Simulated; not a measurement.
# A defect in a wire: Ni wire along [111], 7 atoms a period, divacancy of Ni and Ni, part 2 of 5

Wanted: the relaxed defect and the transmission past it, beside the channels of the perfect wire.

DFT PBE, plane waves, PAW; relaxation of a wire's period (the session's first sound run).

So far. Step 2 (Relaxation of atoms and period): The cell's length comes to 5.686 Å with an absolute moment of 7.24 μB a cell.

**3. The wire at its relaxed period**

This step: DFT PBE, plane waves, PAW; channels and complex bands of a perfect wire.

At the relaxed period the Bloch states of the perfect wire are found at each energy: those that move forward count the open channels, and those that decay describe how a disturbance dies away inside the wire itself. An energy step of 0.05 eV is too coarse for the program's thermal average, and saves time.

Contents of input.yaml:

```yaml
crystal:
  lattice:
    - [9.289, 0.0, 0.0]
    - [0.0, 9.674, 0.0]
    - [0.0, 0.0, 5.6855163973]
  atoms:
    - { symbol: Ni, position: [0.5, 0.5, 0.0], spin: 0.67 }
    - { symbol: Ni, position: [0.374138345, 0.429980034, 0.330507034], spin: 0.92 }
    - { symbol: Ni, position: [0.5, 0.639688367, 0.33010482], spin: 0.92 }
    - { symbol: Ni, position: [0.625861655, 0.429980034, 0.330507034], spin: 0.92 }
    - { symbol: Ni, position: [0.374138345, 0.570019966, 0.669492966], spin: 0.92 }
    - { symbol: Ni, position: [0.5, 0.360311633, 0.66989518], spin: 0.92 }
    - { symbol: Ni, position: [0.625861655, 0.570019966, 0.669492966], spin: 0.92 }
magnetization:
  spin_polarized: true
kpoints:
  mp_grid: { grid: [1, 1, 15] }
scf:
  occupations: { method: fermi_dirac, width: 0.05 }
hamiltonian:
  xc: pbe
output:
  transmission:
    e_range: [-1.5, 1.5]
    de: 0.05
    kmesh: [1, 1]
    reduced_basis: true
    leads: [[0, 0]]
basis:
  ecutwfc: "340 eV"
```

Run with:

```
> dft run input.yaml --threads 8 --pin off --max-ram 16384MiB --backend cpu --events-out ev --progress --plain --runs-dir out
```

Numbers of over 12 decimals in the logs are rounded to 6 here.

What it wrote:

```text
Warning: basis.ecutwfc = 340 eV is below the records' recommended 420 eV, and the density's cutoff is lower with it unless basis.ecutrho_ratio is high enough to keep the records' density cutoff: compare with a run at a higher cutoff
[...]
Crystal: 7 atoms, lattice volume = 510.911 Å³
Basis set: ecut = 340 eV, 7299 PW (Γ)
Bands: 80, of which v1, the nominal top of the filled ones, is band 63 counted from 1 (62 counted from 0)
Symmetry: 4 space group operations
[...]
k-points: 8 of 15
[...]
Starting moments: Σ|m| = 6.19 μB on 7 of 7 sites
[...]
SCF iter   1: F=—  HF=-40858.080886 eV  |F-HF|=—  |Δ(HF+E_count)|=         —  Δρ=2.78e-2 (↑2.78e-2 ↓1.94e-2)  dr2=1.67e1  dr2_m=8.98e-1  M=7.188 μB ∫|m|=7.371 μB  β_m=0.30  ethr=3.10e-3  ⟨swp⟩=7.8  Hψ=6100  notcnv=0  defer=23
[...]
SCF iter  13: F=-40866.108548 eV  HF=-40866.108548 eV  |F-HF|=7.69e-9  |Δ(HF+E_count)|=   4.32e-8  Δρ=1.47e-6 (↑7.81e-7 ↓1.47e-6)  dr2=1.12e-8  dr2_m=2.81e-9  M=6.859 μB ∫|m|=7.283 μB  ethr=2.07e-11  ⟨swp⟩=11.3  Hψ=5337  notcnv=0
SCF 1 converged in 13 iterations: F = -40866.108548 eV  dr2 = 1.12e-8
[...]
transmission: 14 of 84 steps passed
transmission: 21 of 84 steps passed
[...]
transmission: 84 of 84 steps passed
SCF converged after 13 iterations
Magnetization: 6.8590 μB (66.4295 up, 59.5705 down)
Absolute magnetization: 7.2853 μB (∫|ρ↑−ρ↓|, with the PAW one-centre terms)
[...]
Per-site moments (μB) at R_I (Å): [(0.680571, 0.953988), (0.922487, 0.954715), (0.918637, 0.953988), (0.922487, 0.954715), (0.922487, 0.954715), (0.918637, 0.953988), (0.922487, 0.954715)]
Free energy (F): -40866.108548 eV
[...]
Internal energy: -40866.006132 eV  (E = F + TS)
E sigma→0 (E₀):  -40866.057340 eV
Entropy (-TS):   -0.102416 eV (-14.631 meV/atom)
Fermi energy:    -0.798623 eV
[...]
--- Band table (eV; the first three rows and the last of 16) ---
  k-point 0 ↑: bands = [... 59 lower, -1.7616, -1.7591, -1.6705, -1.6102, -1.6084, -1.4291, -1.4201, -0.2895, ... 13 higher]
  k-point 1 ↑: bands = [... 59 lower, -1.7551, -1.7528, -1.6714, -1.6117, -1.6101, -1.4167, -1.4074, -0.6035, ... 13 higher]
  k-point 2 ↑: bands = [... 59 lower, -1.7371, -1.7350, -1.6741, -1.6135, -1.6119, -1.3776, -1.3680, -0.9664, ... 13 higher]
  k-point 7 ↓: bands = [... 59 lower, -0.8243, -0.7125, -0.7021, -0.5298, -0.4478, -0.4423, 0.0206, 0.0339, ... 13 higher]
--- Transmission ---
  basis      : 635 plane waves across, 7 finite elements along
  points     : 1, standing for a mesh of 1 x 1
  energies   : 61 from -1.500000 to 1.500000 eV about the Fermi level, 0.050000 eV apart; the leads are filled to 0.000000 eV, and channels, transmission and decay are at 0.000000 eV
  crystal 0  : Ni7, at the sites [0, 0], period 5.6855 Å: whole cells are its period
    offset         : up to 0.0000 Å between an atom of the period and one for which it stands
    channels       : 3.000000e0 up, 0.000000e0 down
    conductance    : none, the energies end too early or step too widely for 300 K: set another output.transmission.e_range or a lower de, or, where they end at an eighth of basis.ecutwfc, a higher one
    slowest decay  : 0.1167 /Å at (0.0000, 0.0000)
```

It took 58 s on 8 threads of Arm Neoverse V2, shared host; peak memory 2.3 GiB.

The column dr2 measures how far the density is from self-consistency, as an energy; F and HF (Harris–Foulkes) agree once it is small.

Numbers from this step:

| Quantity | Value |
| --- | --- |
| energy at zero smearing | -40866.0573 eV |
| total moment | 6.859 μB |
| absolute moment | 7.285 μB |
| channels at the energy nearest the Fermi level, spin up | 3 |
| channels at the energy nearest the Fermi level, spin down | 0 |
| slowest decay in the lead at the energy nearest the Fermi level | 0.1167 Å⁻¹ |
| band gap | 0 eV |

The open channels of the lead by energy, zero at the Fermi level:

```tsv
energy (eV)	spin up	spin down
-1.50	6	3
-1.40	4	1
-1.35	0	1
-1.25	2	0
-1.20	2	1
-1.10	2	4
-1.00	0	0
-0.95	2	0
-0.85	0	3
-0.75	3	3
-0.70	3	3
-0.60	3	2
-0.55	3	3
-0.45	3	4
-0.35	3	2
-0.30	3	2
-0.20	3	2
-0.10	3	2
-0.05	3	2
0.00	3	0
0.05	3	0
0.10	3	2
0.20	1	1
0.30	1	3
0.35	1	4
0.45	1	3
0.55	0	3
0.60	0	3
0.70	0	3
0.75	0	3
0.85	0	3
0.95	3	1
1.00	3	1
1.10	3	0
1.20	3	0
1.25	3	2
1.35	3	3
1.40	3	3
1.50	3	3
```

Spin up; the slowest values at each energy, most degenerate partners merged, listed up to 1.5 1/Å. Table of Im kz of the slowest decaying states by energy, zero at the Fermi level:

```tsv
energy (eV)	decay 1 (Å⁻¹)	decay 2 (Å⁻¹)	decay 3 (Å⁻¹)	decay 4 (Å⁻¹)
-1.50	0.103	0.460	0.624	0.633
-1.35	0.0439	0.0459	0.0629	0.0715
-1.20	0.134	0.135	0.137	0.140
-1.05	0.160	0.161	0.244	0.244
-0.90	0.0785	0.0804	0.139	0.300
-0.75	0.230	0.238	0.322	0.328
-0.60	0.253	0.253	0.520	0.545
-0.45	0.420	0.420	0.588	0.709
-0.30	0.527	0.527	0.646	0.761
-0.15	0.607	0.608	0.706	0.799
0.00	0.674	0.675	0.775	0.828
0.15	0.733	0.736	0.852	0.872
0.30	0.0572	0.0595	0.793	0.794
0.45	0.0746	0.0749	0.807	0.850
0.60	0.0238	0.0727	0.0737	0.736
0.75	0.0246	0.0542	0.0570	0.668
0.90	0.603	0.715	0.915	0.964
1.05	0.540	0.653	0.831	0.909
1.20	0.477	0.593	0.742	0.909
1.35	0.410	0.534	0.670	0.906
1.50	0.334	0.473	0.605	0.899
```

Spin down; the slowest values at each energy, most degenerate partners merged, listed up to 1.5 1/Å. Im kz of the slowest decaying states against energy, zero at the Fermi level:

```tsv
energy (eV)	decay 1 (Å⁻¹)	decay 2 (Å⁻¹)	decay 3 (Å⁻¹)	decay 4 (Å⁻¹)
-1.50	0.228	0.256	0.390	0.403
-1.35	0.145	0.149	0.320	0.340
-1.20	0.144	0.149	0.201	0.202
-1.05	0.112	0.231	0.232	0.567
-0.90	0.174	0.261	0.262	0.424
-0.75	0.191	0.194	0.479	0.625
-0.60	0.0553	0.0572	0.113	0.115
-0.45	0.121	0.121	0.359	0.671
-0.30	0.126	0.126	0.327	0.648
-0.15	0.112	0.113	0.302	0.311
0.00	0.117	0.123	0.238	0.257
0.15	0.195	0.197	0.206	0.229
0.30	0.161	0.164	0.426	0.497
0.45	0.301	0.312	0.463	0.470
0.60	0.444	0.451	0.650	0.657
0.75	0.536	0.543	0.709	0.742
0.90	0.0237	0.0289	0.611	0.620
1.05	0.0132	0.0458	0.0461	0.684
1.20	0.0210	0.0247	0.0294	0.664
1.35	0.585	0.747	0.820	0.875
1.50	0.511	0.673	0.834	0.923
```

At the computed energy nearest the Fermi level there are 3 spin-up and 0 spin-down channels.

(Part 2 of 5 ends here.)

[Logs are printed without paths, hosts, clocks, repeated set-up lines and the standing remarks that a program may print on its own settings, such as how far it seeks lower states.]

[Hosts, paths, dates, database ids (printed as entryN), source tags and the programs' standing remarks are cut or masked in the printed files.]
